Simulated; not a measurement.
# RbLiPdC2 (built on the sites of a database entry of Rb2PdC2), mode at q = (0, 0.333, 0) of 67.1i cm⁻¹, pattern of space group no. 1: energy from the parent against largest atomic shift, fitted and tested on a withheld row

System: RbLiPdC2 (built on the sites of a database entry of Rb2PdC2), mode at q = (0, 0.333, 0) of 67.1i cm⁻¹, pattern of space group no. 1, 3 Rb, 3 Li, 3 Pd and 6 C in the cell. Cell as run: a = 5.119, b = 5.284, c = 13.544 Å, angles 90.0, 79.1, 90.0°, 15 atoms. From the study “What RbLiPdC2 (built on the sites of a database entry of Rb2PdC2) distorts into”.

Method: DFT RPBE, scalar-relativistic, plane waves, PAW. Settings shared by all rows: cutoff 420 eV. Each path keeps the symmetry of its pattern, so a lower phase may lie along a pattern not tried. The starting cell was built on a prototype and not taken from a measurement, so the phase need not exist.

The table, with one value held back:

```tsv
largest atomic shift (Å)	energy from the parent (meV/atom)
0	0.000
0.04	-0.025
0.08	-0.097
0.14	-0.286
0.22	?
0.32	-1.088
0.45	-1.181
0.6	0.609
```

**Question.** Choose a law, fit it, and give the withheld energy from the parent (largest atomic shift = 0.22 Å).

**Law.** Measured from the parent, where it is zero, the energy is expanded in even powers of the amplitude, as for a mode whose two signs are alike. In symbols, E = c2 u² + c4 u⁴ + c6 u⁶, with energy from the parent in meV/atom.

**Fit.** Least squares on 6 rows gives c2 = -15.5343, c4 = 47.9903 and c6 = -0.38972.

```tsv
largest atomic shift (Å)	computed	fit	computed − fit
0.04	-0.025	-0.0247	-0.0003
0.08	-0.097	-0.0975	0.0005
0.14	-0.286	-0.2860	0.0000
0.32	-1.088	-1.0879	-0.0001
0.45	-1.181	-1.1810	0.0000
0.6	0.609	0.6090	0.0000
```

The quadratic term is negative, so the parent is unstable along this mode; the fit's minimum lies at u = 0.403 Å, 1.26 meV/atom down.

**Prediction.** At largest atomic shift = 0.22 Å the law predicts -0.6395 meV/atom. The computed value is -0.639 meV/atom, within one unit of its last digit of the prediction. The row lies between fitted rows, so this is an interpolation. The miss is of the size of the rounding of the printed values.

Measured cost of this study's runs, whether or not they are used above (RPBE, RbLiPdC2, cutoff 420 eV), all on 8 threads of Intel Xeon Platinum 8488C (Sapphire Rapids), shared host:

| run | atoms | k-mesh | q-mesh | runs | wall time |
| --- | --- | --- | --- | --- | --- |
| SCF | 5 | 6×6×4 | – | 2 | 0.73 to 0.84 s each |
| cell relaxation | 5 | 6×6×4 | – | 3 | 3.2 to 8.4 s each |
| DFPT phonons and Raman tensors | 5 | 6×6×4 | – | 1 | 9.6 min |
| DFPT phonons | 5 | 6×6×4 | 3×3×2 | 1 | 2.8 min |
| SCF | 15 | 4×3×3 | – | 8 | 2.1 to 2.3 s each |
| cell relaxation | 15 | 4×3×3 | – | 1 | 50 s |
| SCF | 15 | 6×4×6 | – | 8 | 8.7 to 18 s each |

[Logs are printed without paths, hosts, clocks, repeated set-up lines and the standing remarks that a program may print on its own settings, such as how far it seeks lower states.]

[Hosts, paths, dates, database ids (printed as entryN), source tags and the programs' standing remarks are cut or masked in the printed files.]
